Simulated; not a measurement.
**Bare Al-Cu alloy nanowire along [110] (46 atoms): cost and accuracy of settings**

Aim: see how far forces and energy of bare Al-Cu alloy nanowire along [110] (46 atoms) move when the settings change, and what each change costs. A setting counts as converged where the r.m.s. difference of forces stays under 1 % of the r.m.s. force.

Program: an electronic-structure code. Level of theory: Kohn-Sham DFT, PBE, PAW (set soft_2), plane waves. Results are calculated unless marked as measured.

Report form: the programs' logs are mostly left out.

**1. Set-up**

The cell holds 46 atoms: 23 Cu and 23 Al. Its edges and angles: a = 21.150 Å, b = 20.455 Å, c = 5.357 Å, α = 90.0°, β = 90.0°, γ = 90.0°. It derives from Al (fcc) and Cu. Hexagon section of size parameter 6.53 Å cut from fcc Al (a = 4.05 Å) along [110], 2 periods, 9 Å of vacuum, 23 atoms Cu at random; minimised with a classical potential (one cell length free). Vacuum lies along a and b. The structure repeats along c.

Limits known from the start: The cell is under 6 Å thick along one periodic direction, so every atom has periodic images of itself close by, which move with it. The host structure and its lattice constant were typed by rule, without a check against the phase diagram.

**2. Plane-wave single point**

The first run fixes the reference, at a cutoff of 420 eV.

Input file input.yaml:

```yaml
crystal:
  lattice:
    - [21.15, 0.0, 0.0]
    - [0.0, 20.45513, 0.0]
    - [0.0, 0.0, 5.3566]
  atoms:
    - { symbol: Cu, position: [0.24268, 0.43663, 0.28369] }
    - { symbol: Cu, position: [0.24145, 0.43695, 0.78453] }
    - { symbol: Cu, position: [0.23783, 0.55489, 0.28424] }
    - { symbol: Cu, position: [0.23715, 0.55564, 0.78524] }
    - { symbol: Cu, position: [0.41739, 0.3091, 0.28431] }
    - { symbol: Cu, position: [0.41782, 0.31202, 0.78394] }
    - { symbol: Al, position: [0.32391, 0.36703, 0.03194] }
    - { symbol: Al, position: [0.41183, 0.43643, 0.28656] }
[... 34 atom lines left out ...]
    - { symbol: Cu, position: [0.67565, 0.49889, 0.53161] }
    - { symbol: Al, position: [0.77431, 0.55545, 0.78607] }
    - { symbol: Al, position: [0.68672, 0.63206, 0.03775] }
    - { symbol: Al, position: [0.68629, 0.63086, 0.53542] }
kpoints:
  mp_grid: { grid: [1, 1, 4] }
hamiltonian:
  xc: pbe
scf:
  occupations: { method: fermi_dirac, width: 0.1 }
output:
  forces: true
  populations: true
  dos:
    method: { smearing: { sigma: 0.15 } }
    de: 0.1
    projected: { site_lists: { Al: [Al], Cu: [Cu] } }
  eigenvalues: true
  write_density: true
  write_potential: true
  volumetric_format: npy
```

Run with:

```bash
$ dft run input.yaml --threads 4 --pin off --max-ram 8192MiB --backend cpu --events-out ev --progress --plain --runs-dir out
```

Run time: 95 s. Hardware: 4 threads of AMD EPYC 9R14 (Zen 4), shared host; peak memory 5.5 GiB; 6 min of CPU time.

The program notes that it cut back its work space to fit the memory limit and the exchange-correlation potential is rough where the density is thin.

The run gave:

```
free energy                             : -164732.7161 eV
free energy per atom                    : -3581.1460 eV/atom
SCF cycles                              : 12
r.m.s. force component                  : 0.2257 eV/Å
longest force                           : 0.6378 eV/Å
Fermi energy                            : 0.1694 eV
levels partly filled by over 2 per cent : 19
spilling of the projection              : 0.007933
```

The r.m.s. force component of 0.23 eV/Å sets the scale for the differences below.

**3. Dispersion D4**

Semilocal functionals miss long-range dispersion, so a term for it is added. Such a term doesn't depend on the density, so the levels stay.

This step: Kohn-Sham DFT, PBE+D4, PAW (set soft_2), plane waves.

input.yaml, the sections that differ from step 2:

```yaml
hamiltonian:
  xc: pbe
  dispersion: d4
output:
  forces: true
  populations: intrinsic
  dos:
    method: { smearing: { sigma: 0.08 } }
    de: 0.1
    projected: { site_lists: { Al: [Al], Cu: [Cu] } }
  eigenvalues: true
# crystal, kpoints, scf: as in step 2
```

Run time: 86 s. Hardware: 4 threads; peak memory 5.5 GiB.

Forces differ from the reference by 63 meV/Å r.m.s., 28 % of their size.

**4. Functional r2SCAN (500 eV)**

The meta-GGA r2SCAN uses the kinetic energy density as well as the density and its gradient. Besides, the cutoff goes from 420 to 500 eV.

This step: Kohn-Sham DFT, r2SCAN, PAW (set soft_2), plane waves.

input.yaml, the sections that differ from step 3:

```yaml
hamiltonian:
  xc: r2scan
output:
  forces: true
  populations: true
  dos:
    method: { smearing: { sigma: 0.1 } }
    de: 0.1
    projected: { site_lists: { Al: [Al], Cu: [Cu] } }
  eigenvalues: true
# crystal, kpoints, scf: as in step 3
```

Wall time 2.9 min (4 threads); peak memory 6.4 GiB.

Forces differ from the reference by 96 meV/Å r.m.s., 43 % of their size. It took 2.9 min and 13 cycles; the reference's time can't be set against it, since the two runs asked for unlike analyses.

**5. Cutoff 350 eV**

A lower cutoff means fewer plane waves; the question is what that does to the forces. It goes from 420 to 350 eV.

This step: Kohn-Sham DFT, PBE, PAW (set soft_2), plane waves.

input.yaml, the sections that differ from step 4:

```yaml
hamiltonian:
  xc: pbe
output:
  forces: true
  populations: true
  dos:
    method: { smearing: { sigma: 0.08 } }
    de: 0.1
    projected: { site_lists: { Al: [Al], Cu: [Cu] } }
  eigenvalues: true
basis:
  ecutwfc: "350 eV"
# crystal, kpoints, scf: as in step 4
```

Elapsed: 62 s, on 4 threads; peak memory 5.1 GiB.

The program notes that the cutoff lies under the one recommended for these potentials.

Forces differ from the reference by 2.6 meV/Å r.m.s., 1.1 % of their size, over a tolerance of 1 %; the energy by +9.5 meV/atom.

**6. Accuracy high**

The program's preset is set to high. The cutoff stays at 420 eV, so this doesn't test the plane-wave basis.

input.yaml: that of step 5 with these lines changed.

```diff
@@ -17,3 +17,3 @@
   dos:
-    method: { smearing: { sigma: 0.08 } }
+    method: { smearing: { sigma: 0.15 } }
     de: 0.1
@@ -21,3 +21,2 @@
   eigenvalues: true
-basis:
-  ecutwfc: "350 eV"
+accuracy: high
```

It took 81 s on 4 threads; peak memory 4.5 GiB.

Forces differ from the reference by 0.001 meV/Å r.m.s., 6.0e-4 % of their size. The change had no effect here: energy, forces and cycles are those of the reference.

**7. Cutoff 250 eV**

A lower cutoff means fewer plane waves; the question is what that does to the forces. It goes from 420 to 250 eV.

input.yaml: that of step 6 with these lines changed.

```diff
@@ -17,3 +17,3 @@
   dos:
-    method: { smearing: { sigma: 0.15 } }
+    method: { smearing: { sigma: 0.1 } }
     de: 0.1
@@ -21,2 +21,3 @@
   eigenvalues: true
-accuracy: high
+basis:
+  ecutwfc: "250 eV"
```

Run time: 40 s. Hardware: 4 threads; peak memory 3.5 GiB.

Forces differ from the reference by 94 meV/Å r.m.s., 42 % of their size, far over a tolerance of 1 %; the energy by +1310 meV/atom. The setting is coarser than the default on purpose.

**8. Γ point alone**

Γ alone is the cheapest sampling; it is sound only if the cell is large enough.

input.yaml, the sections that differ from step 7:

```yaml
kpoints:
  mp_grid: { grid: [1, 1, 1] }
output:
  forces: true
  populations: intrinsic
  dos:
    method: { smearing: { sigma: 0.08 } }
    de: 0.1
    projected: { site_lists: { Al: [Al], Cu: [Cu] } }
  eigenvalues: true
# crystal, hamiltonian, scf: as in step 7
# basis: removed
```

Wall time 18 s (4 threads); peak memory 2.4 GiB; 69 s of CPU time.

Forces differ from the reference by 228 meV/Å r.m.s., 101 % of their size, far over a tolerance of 1 %; the energy by +123 meV/atom. The setting is coarser than the default on purpose.

**9. The ladder side by side**

Differences are against the plane-wave reference (Kohn-Sham DFT, PBE, PAW (set soft_2), plane waves), whose r.m.s. force component is 0.226 eV/Å. Energies are set beside the reference only for runs with its functional, potentials and electron count. Times are for 4 threads of AMD EPYC 9R14 (Zen 4), shared host. The reference's time includes grids, which some other runs skip.

```tsv
run	Δ force, r.m.s. (meV/Å)	share of r.m.s. force (%)	Δ energy (meV/atom)	cycles	time	host memory (GiB)
reference	-	-	-	12	95 s	5.5
dispersion D4	63.4	28.1	-	12	86 s	5.5
functional r2SCAN (500 eV)	95.9	42.5	-	13	2.9 min	6.4
cutoff 350 eV	2.57	1.14	9.49	12	62 s	5.1
accuracy high	0.001	6.0e-4	0	12	81 s	4.5
cutoff 250 eV	93.9	41.6	1310	13	40 s	3.5
Γ point alone	228	101	123	14	18 s	2.4
```

**10. What the reference run shows**

The comparisons rest on this run, so its electronic structure is set out here.

Neighbours are counted within 3.18 Å (Al-Al), 3.18 Å (Al-Cu), 3.18 Å (Cu-Cu).

Length of the force by element and coordination:

```tsv
element	coordination	atoms	mean length of the force (eV/Å)	spread	least	most
Al	all	23	0.392	0.111	0.203	0.581
Al	7	6	0.369	0.0635	0.264	0.478
Al	9	11	0.354	0.119	0.203	0.581
Al	12	6	0.485	0.0738	0.346	0.576
Cu	all	23	0.327	0.180	0.0583	0.638
Cu	7	6	0.579	0.0788	0.41	0.638
Cu	9	5	0.246	0.138	0.0621	0.414
Cu	12	12	0.235	0.0923	0.0583	0.388
```

Density of states as counts of states in windows of 1 eV (from the Fermi level), total and the larger projections:

```tsv
from (eV)	to (eV)	total	Cu d	Al p	Al s	Cu s
-18	-11	0.0	0.0	0.0	0.0	0.0
-11	-10	1.0	0.0	0.2	0.5	0.3
-10	-9	3.7	0.0	1.1	1.5	1.1
-9	-8	5.9	0.1	2.0	2.4	1.3
-8	-7	6.6	0.3	2.8	2.4	1.1
-7	-6	9.7	1.0	3.9	2.9	1.8
-6	-5	15.1	4.1	5.1	3.4	2.3
-5	-4	34.6	23.7	5.1	2.4	3.0
-4	-3	92.2	81.5	6.7	1.8	1.5
-3	-2	100.9	90.4	6.5	2.0	1.3
-2	-1	33.2	19.7	8.6	2.2	2.0
-1	0	20.0	3.6	10.1	2.5	2.3
0	1	15.0	1.5	7.6	2.4	1.9
1	2	17.2	1.1	8.1	3.0	2.5
2	3	21.6	0.9	9.4	3.1	4.0
3	4	23.8	0.6	9.6	2.8	3.2
```

The stored curve holds about 323 of the 506 electrons; the rest, give or take the few that broadening carries across the Fermi level, lie in deeper levels below its range.

The levels nearest the highest filled one (over half full), pooled over k-points and spins:

```tsv
level less the highest filled one (eV)	occupation
-0.13	1.73
-0.107	1.66
-0.038	1.43
-0.0185	1.34
-0.011	1.31
0	1.26
0.0682	0.926
0.123	0.664
0.149	0.556
0.233	0.286
0.295	0.164
0.374	0.078
```

Valence density in the cb plane at fractional x = 0.494, with atoms of Al and Cu within 0.2 Å of it. It is the smooth field of the valence electrons, not physical close to the nuclei.

Ten steps, logarithmic in the rise over the least value, from '_' (0 e/Å³) to '@' (31 e/Å³), each cell a mean:
```
______________________________
______________________________
______________________________
______________________________
____________..::::..__________
______......++@@@@##::......__
........__..--++**==....__....
......______..........____....
______......________........__
____..........______..........
......______..........______..
______......==%%@@**::......__
____........--**##++::......__
......______..........____....
%%##==......==##@@**::....::**
%%##==......--**%%++::....::++
......______........________..
____..........______........__
______......________........__
______________________________
______________________________
______________________________
______________________________
______________________________
```
Columns run along c (5.4 Å), rows up along b (20.5 Å). Atoms in or near the plane, at fractional coordinates: Al at (0.03, 0.24), Al at (0.54, 0.24), Cu at (0.03, 0.37), Cu at (0.54, 0.37), Al at (0.04, 0.50), Cu at (0.54, 0.50), Al at (0.03, 0.63), Al at (0.53, 0.63), Al at (0.04, 0.77), Cu at (0.53, 0.76).

Electrostatic potential energy in the cb plane at fractional x = 0.494, with atoms of Al and Cu within 0.2 Å of it. With pseudopotentials it is smooth inside the atoms' cores, unlike the true potential.

Values in eV, 24 rows by 15 columns, each cell a mean:
```
  5   5   5   5   5   5   5   5   5   5   5   5   5   5   5
  4   4   4   5   5   5   5   5   5   5   5   5   5   4   4
  4   4   4   4   4   5   5   5   5   5   5   5   4   4   4
  2   2   3   4   4   4   4   4   4   4   4   4   4   3   3
-12 -11  -7  -1   2   2  -2  -8  -9  -5   1   2   1  -3 -10
 -7 -10 -16  -8  -1  -5 -30 -45 -46 -42 -14  -1  -2 -12 -15
-11 -11  -7  -1   1  -1 -12 -24 -27 -19  -4   1   1  -3  -9
 -9  -8  -5   0   1   0  -3  -7  -8  -5  -1   1   1  -2  -6
 -8 -11 -16  -9  -2  -7 -16 -12  -9 -15 -13  -4  -4 -13 -16
-13 -13 -10  -3   0  -3 -11 -13 -13 -13  -7  -1  -1  -6 -12
 -7  -6  -3   1   2   2  -1  -4  -6  -3   0   2   2   0  -4
-11 -13 -16  -7  -1  -4 -25 -42 -44 -39 -13  -1  -2 -11 -16
-13 -14 -12  -5   0  -2 -15 -30 -33 -26  -7   0  -1  -7 -14
 -4  -3  -1   1   2   2   0  -3  -4  -1   1   3   3   1  -2
-41 -39 -23  -3   1  -3 -22 -40 -43 -37 -12   0   0 -10 -33
-37 -35 -19  -2   1  -1 -16 -32 -36 -29  -8   0   0  -8 -28
 -2  -1   0   2   2   2   1  -1  -2   0   1   2   2   1   0
-13 -13 -11  -4   0  -3 -11 -13 -13 -13  -8  -1  -1  -7 -13
-10 -12 -15  -7  -1  -6 -15 -12 -10 -15 -13  -3  -3 -12 -15
 -7  -6  -2   1   2   1  -2  -5  -6  -4   0   2   2   0  -4
  3   3   4   4   4   4   4   3   3   4   4   4   4   4   3
  4   4   4   4   4   4   4   4   4   4   4   4   4   4   4
  4   4   4   4   4   4   4   4   4   4   4   4   4   4   4
  4   4   4   4   5   5   5   5   5   5   5   4   4   4   4
```
Columns run along c (5.4 Å; values clipped at the 3rd and 97th percentile), rows up along b (20.5 Å). Atoms in or near the plane, at fractional coordinates: Al at (0.03, 0.24), Al at (0.54, 0.24), Cu at (0.03, 0.37), Cu at (0.54, 0.37), Al at (0.04, 0.50), Cu at (0.54, 0.50), Al at (0.03, 0.63), Al at (0.53, 0.63), Al at (0.04, 0.77), Cu at (0.53, 0.76).

Forces differ by site in this geometry: Cu atoms with 7 neighbours bear 0.58 eV/Å on average, against 0.24 eV/Å for those with 12. Within 0.4 eV of the Fermi level the largest share is Al p (54 % of the projected weight).

**11. Structure statistics**

These statistics describe the geometry on which the runs were made.

Normalised to the volume that the atoms fill. g(r), total and by pair (bins of 0.2 Å):

```tsv
r (Å)	total	Al-Al	Al-Cu	Cu-Cu
2.40	0.12	0.00	0.00	0.47
2.60	7.57	3.49	7.61	11.55
2.80	3.11	6.51	2.58	0.74
3.00	0.00	0.00	0.00	0.00
3.20	0.00	0.00	0.00	0.00
3.40	0.00	0.00	0.00	0.00
3.60	0.53	0.00	0.47	1.16
3.80	1.59	1.25	1.83	1.46
4.00	0.13	0.35	0.09	0.00
4.20	0.00	0.00	0.00	0.00
4.40	0.73	0.00	0.69	1.54
4.60	4.06	2.90	4.38	4.61
4.80	0.83	1.84	0.70	0.06
5.00	0.03	0.11	0.00	0.00
5.20	0.66	0.40	0.38	1.48
5.40	1.25	2.10	0.77	1.40
5.60	0.17	0.18	0.16	0.17
5.80	0.69	0.20	0.69	1.18
6.00	1.80	1.69	2.08	1.37
6.20	0.15	0.26	0.15	0.04
6.40	0.30	0.10	0.25	0.60
6.60	0.38	0.51	0.39	0.26
6.80	0.32	0.15	0.18	0.77
7.00	2.16	1.18	2.34	2.79
7.20	1.04	1.99	1.01	0.13
7.40	0.13	0.13	0.11	0.15
7.60	0.19	0.24	0.22	0.07
7.80	0.32	0.05	0.33	0.57
```

Neighbours by pair of elements; one cutoff, the widest of the pairs' first minima of g(r), serves all pairs of this metal:

```tsv
pair A-B	cutoff (Å)	bonds	mean length (Å)	spread (Å)	shortest (Å)	B about A	A about B
Al-Al	3.18	54	2.73	0.056	2.65	4.70	4.70
Al-Cu	3.18	105	2.67	0.047	2.57	4.57	4.57
Cu-Cu	3.18	63	2.61	0.061	2.42	5.48	5.48
```

How many atoms have how many bonded neighbours:

```tsv
element	mean	7	9	12
Al	9.26	6	11	6
Cu	10.0	6	5	12
```

Bond length by coordination (bonds to H left out):

```tsv
element	coordination	atoms	mean bond length (Å)
Al	7	6	2.7
Al	9	11	2.71
Al	12	6	2.69
Cu	7	6	2.61
Cu	9	5	2.63
Cu	12	12	2.65
```

Counting bonds as in the table, 48 % of Al atoms have 9 and 52 % of Cu atoms have 12 bonded neighbours.

The surroundings of Cu39, which has 9 bonded neighbours where the commonest count for Cu is 12, nearest first, numbered as they follow in the input and with coordinates relative to it.

```tsv
atom	x	y	z	distance (Å)	bonds	Fx	Fy	Fz (eV/Å)
Cu39	0.00	0.00	0.00	0.00	9	-0.01	-0.41	-0.02
Cu43	0.11	2.53	-0.01	2.53	12	-0.05	0.24	0.22
Cu26	-1.79	1.23	1.32	2.54	12	-0.09	0.32	0.19
Cu24	-1.80	1.28	-1.30	2.56	12	0.05	0.06	-0.22
Al40	2.01	1.03	1.33	2.62	7	-0.26	-0.40	-0.07
Al38	2.02	1.06	-1.33	2.64	7	-0.25	-0.03	0.08
Al20	-1.79	-1.42	-1.32	2.64	9	0.31	0.46	-0.09
Al22	-1.77	-1.45	1.34	2.65	9	0.34	0.46	0.10
Cu37	0.00	-0.07	-2.67	2.67	9	-0.05	-0.04	0.02
Cu37	0.00	-0.07	2.69	2.69	9	-0.05	-0.04	0.02
```

The column of bonds counts only the pairs Al-Al within 3.18 Å, Al-Cu within 3.18 Å, Cu-Cu within 3.18 Å; other neighbours, such as metal atoms beside each other in a compound, aren't counted, and periodic images can show an atom twice.

**12. Results**

```
free energy per atom        : -3581.1460 eV/atom
r.m.s. force component      : 0.2257 eV/Å
wall time of the 7 DFT runs : 9.3 min
```

In words: Tightening the reference moves its forces by 6.0e-4 % with the preset high at the same cutoff, within the tolerance. No finished run tests a higher cutoff or a denser k-mesh on its own, so convergence there is open, and in a cell without a clear gap sampling can be the largest error. Of the other numerical variants, cutoff 350 eV (1.1 %), cutoff 250 eV (42 %) and Γ point alone (101 %) lie over 1 %. Accuracy high had no effect here: forces stay within 0.002 meV/Å and the energy within 0.002 meV/atom. Among the changes of functional, dispersion, potentials or spin set against this reference, functional r2SCAN (500 eV) moves the forces most, by 96 meV/Å r.m.s. (43 %).

19 levels are partly filled, by over 2 % (on the run's k-points), as in a metal. Forces differ by site in this geometry: Cu atoms with 7 neighbours bear 0.58 eV/Å on average, against 0.24 eV/Å for those with 12. Counting bonds as in the table, 48 % of Al atoms have 9 and 52 % of Cu atoms have 12 bonded neighbours.

Caveats: The geometry was minimised with a classical potential and isn't relaxed at this level: its force components are 0.23 eV/Å r.m.s.

[Logs are printed without paths, hosts, clocks, repeated set-up lines and the standing remarks that a program may print on its own settings, such as how far it seeks lower states.]

[Hosts, paths, dates, database ids (printed as entryN), source tags and the programs' standing remarks are cut or masked in the printed files.]
